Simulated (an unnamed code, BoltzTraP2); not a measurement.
# Band extrema and thermoelectric coefficients of MgTlBr3 (invented, perovskite type), part 2 of 2

Wanted: the gap, valleys, effective masses and constant-relaxation-time transport of MgTlBr3 (invented, perovskite type).

unnamed code; DFT PBEsol, scalar-relativistic, plane waves, PAW.

So far, gap on the ground-state mesh (eV): step 2 (a first look on a coarse mesh) 2.60; step 3 (relaxing cell and atoms, smearing width 0.02 eV) 2.85; step 5 (band structure, smearing width 0.01 eV, band mesh 10×10×10) 2.85; step 6 (smearing width 0.01 eV, other band count) 2.85. Also hole density-of-states mass at 300 K (m_e): step 7 (Boltzmann transport at constant relaxation time) 6.74.

## (8) The same bands in BoltzTraP2

BoltzTraP2 reads the same dense bands, as an independent check.

This step: DFT PBEsol, scalar-relativistic, plane waves, PAW; rigid bands, constant relaxation time (BoltzTraP2 26.3.1).

Run with:

```
> btp2 -vv -n 4 interpolate -m 5 -e -0.2 -E 0.2 boltztrap.boltztrap
> btp2 -vv -n 4 integrate interpolation.bt2 300:1000:300
```

Wall time 6.1 s (4 threads of AMD EPYC 7R13 (Zen 3), shared host); peak memory 0.67 GiB.

Resolved: 1.6 or more steps of the interpolation mesh to the thermal or Fermi wavevector, and some 400 points in the thermal shell; interpolated between the rows of .condtens and .halltens to the stated doping; x, y and z agree. Transport, by row:

| T (K) | doping (cm^-3, + holes) | mu - E_VBM (eV) | S x (uV/K) | sigma/tau x (1/(Ω m s)) | kappa_e/tau x (W/(m K s)) | R_H xyz, B along z (cm³/C) | resolved by the mesh |
| --- | --- | --- | --- | --- | --- | --- | --- |
| 300 | -1.00e21 | 3.482 | -34 | 6.36e19 | 5.66e14 | -0.00673 | no |
| 300 | -3.00e20 | 3.268 | -39.4 | 2.55e19 | 1.78e14 | -0.0204 | no |
| 300 | -1.00e20 | 3.102 | -45.2 | 8.83e18 | 6.10e13 | -0.0602 | no |
| 300 | -3.00e19 | 2.969 | -88.8 | 2.75e18 | 1.69e13 | -0.2 | no |
| 300 | -1.00e19 | 2.901 | -152.1 | 8.56e17 | 6.23e12 | -0.673 | no |
| 300 | -1.00e18 | 2.822 | -320.5 | 9.80e16 | 5.50e11 | -6.11 | no |
| 300 | 1.00e18 | 0.1571 | 695.8 | 2.22e16 | 9.65e10 | 4.92 | yes |
| 300 | 1.00e19 | 0.0973 | 497.5 | 2.22e17 | 9.70e11 | 0.493 | yes |
| 300 | 3.00e19 | 0.0684 | 402.9 | 6.64e17 | 2.93e12 | 0.164 | yes |
| 300 | 1.00e20 | 0.0353 | 299.5 | 2.20e18 | 9.93e12 | 0.0493 | yes |
| 300 | 3.00e20 | 0.0012 | 206.5 | 6.48e18 | 3.10e13 | 0.0165 | yes |
| 300 | 1.00e21 | -0.0519 | 112.2 | 2.06e19 | 1.10e14 | 0.00495 | yes |
| 600 | -1.00e21 | 3.467 | -56.9 | 6.76e19 | 1.01e15 | -0.00611 | yes |
| 600 | -3.00e20 | 3.25 | -86.6 | 2.42e19 | 3.63e14 | -0.0207 | no |
| 600 | -1.00e20 | 3.085 | -104.9 | 8.54e18 | 1.36e14 | -0.0619 | no |
| 600 | -3.00e19 | 2.946 | -164.4 | 2.62e18 | 3.63e13 | -0.207 | no |
| 600 | -1.00e19 | 2.862 | -242.4 | 8.81e17 | 1.17e13 | -0.63 | yes |
| 600 | -1.00e18 | 2.73 | -430.3 | 8.96e16 | 1.16e12 | -6.29 | yes |
| 600 | 1.00e18 | 0.3544 | 759.9 | 2.02e16 | 1.71e11 | 4.95 | yes |
| 600 | 1.00e19 | 0.2351 | 561.6 | 2.02e17 | 1.72e12 | 0.495 | yes |
| 600 | 3.00e19 | 0.1778 | 467 | 6.04e17 | 5.18e12 | 0.165 | yes |
| 600 | 1.00e20 | 0.1138 | 363.4 | 2.01e18 | 1.74e13 | 0.0494 | yes |
| 600 | 3.00e20 | 0.0518 | 269.3 | 5.96e18 | 5.30e13 | 0.0165 | yes |
| 600 | 1.00e21 | -0.0293 | 168.3 | 1.92e19 | 1.86e14 | 0.00491 | yes |
| 900 | -1.00e21 | 3.44 | -83.2 | 6.43e19 | 1.32e15 | -0.00611 | yes |
| 900 | -3.00e20 | 3.22 | -123.7 | 2.32e19 | 5.20e14 | -0.0208 | yes |
| 900 | -1.00e20 | 3.051 | -162 | 8.28e18 | 2.01e14 | -0.0622 | no |
| 900 | -3.00e19 | 2.905 | -231.4 | 2.56e18 | 5.96e13 | -0.208 | yes |
| 900 | -1.00e19 | 2.8 | -314 | 8.61e17 | 1.96e13 | -0.625 | yes |
| 900 | -1.00e18 | 2.612 | -506.3 | 8.66e16 | 1.94e12 | -6.26 | yes |
| 900 | 1.00e18 | 0.5672 | 797.8 | 1.88e16 | 2.37e11 | 4.84 | yes |
| 900 | 1.00e19 | 0.3884 | 599.5 | 1.88e17 | 2.38e12 | 0.484 | yes |
| 900 | 3.00e19 | 0.3027 | 504.8 | 5.63e17 | 7.15e12 | 0.161 | yes |
| 900 | 1.00e20 | 0.2076 | 401.2 | 1.87e18 | 2.39e13 | 0.0483 | yes |
| 900 | 3.00e20 | 0.1176 | 307 | 5.57e18 | 7.26e13 | 0.0161 | yes |
| 900 | 1.00e21 | 0.0069 | 205 | 1.81e19 | 2.50e14 | 0.00475 | yes |

Where its mesh resolves the carriers it lies within 3 µV/K of the own sums, in the mean over directions.

## (9) Another input tried

In this try the input is made faulty on purpose, to show what that does.

An input tried on the way.

This step: DFT PBEsol, scalar-relativistic, plane waves, PAW (unnamed code).

input.yaml reads:

```yaml
crystal:
  lattice:
    - [5.2344102819, 0.0, 0.0]
    - [0.0, 5.2344102819, 0.0]
    - [0.0, 0.0, 5.2344102819]
  atoms:
    - { symbol: Tl, position: [0.0, 0.0, 0.0] }
    - { symbol: Mg, position: [0.5, 0.5, 0.5] }
    - { symbol: Br, position: [0.5, 0.5, 0.0] }
    - { symbol: Br, position: [0.5, 0.0, 0.5] }
    - { symbol: Br, position: [0.0, 0.5, 0.5] }
kpoints:
  mp_grid: { grid: [4, 4, 4] }
hamiltonian:
  xc: pbesol
scf:
  occupations: { method: fixed }
output:
  forces: true
  stress: true
  eigenvalues: true
phonons:
  electrical_resistivity: { temperatures: [300] }
  qmesh: [2, 2, 2]
```

Run with:

```
> dft run input.yaml --threads 4 --pin off --max-ram 9216MiB --backend cpu --events-out ev --progress --plain --runs-dir out
```

Run time: 0.04 s. Hardware: 4 threads; peak memory 0.042 GiB.

The program refused the input before any cycle.

The program's message: “Error: phonons.electrical_resistivity with scf.occupations: <method: fixed | width below 1e-15 eV> — under fixed occupations no state is partly filled, and the resistivity is of the states about the F …”

The fault put into the input: a metal's resistivity asked of a crystal with a gap.

## (10) Results

- gap: 2.853 eV, indirect
- valence-band maximum: M
- conduction-band minimum: Γ
- electron masses (mₑ): 0.281, 0.281, 0.281
- hole valleys: 3
- hole masses along [100], from the top branch down (mₑ): 
- hole masses along [111], from the top branch down (mₑ): 1.09
- Seebeck coefficient at 300 K, n-type 1e19 cm⁻³ (x, y, z): -152, -152, -152 µV/K
- Seebeck coefficient at 300 K, p-type 1e19 cm⁻³ (x, y, z): 498, 498, 498 µV/K

MgTlBr3 (invented, perovskite type) has an indirect gap of 2.85 eV at this level, from M to Γ, with conductivity masses of 0.28 mₑ (from the curvature) for electrons and 1.3 mₑ (thermal average) for holes. The conduction valley is nearly isotropic. At 1e20 cm⁻³ and 300 K the power factor over τ is larger for holes, by a factor of 10; equal relaxation times are assumed, which favours heavy bands. BoltzTraP2 and the finer own interpolation differ by 0 µV/K in the median over 26 shared points, 2 at most. Between 1e17 and 1e18 cm⁻³ the Seebeck coefficient of holes falls by 198 µV/K, the (k/e) ln 10 = 198 µV/K a decade of a non-degenerate gas. At 300 K and 1e18 cm⁻³ the holes give a Lorenz number of 1.44e-8 V²/K², against 1.86e-8 for one parabolic band: bands that are flat along one direction or narrow against kT pull it down (1.49e-8 in two dimensions). Semilocal functionals usually give gaps that are too small, and light masses that are too light along with them. Spin–orbit coupling is left out, which can shift and split bands of the heavier elements. The structure was built on a prototype and is not known to exist; its stability against other structures was not tested. A zone-centre mode is imaginary: this structure is unstable and would distort.

[Launcher and loader lines and one remark on files are left out of these logs.]

[Logs are printed without paths, hosts, clocks, repeated set-up lines and the standing remarks that a program may print on its own settings, such as how far it seeks lower states.]

[Hosts, paths, dates, database ids (printed as entryN), source tags and the programs' standing remarks are cut or masked in the printed files.]
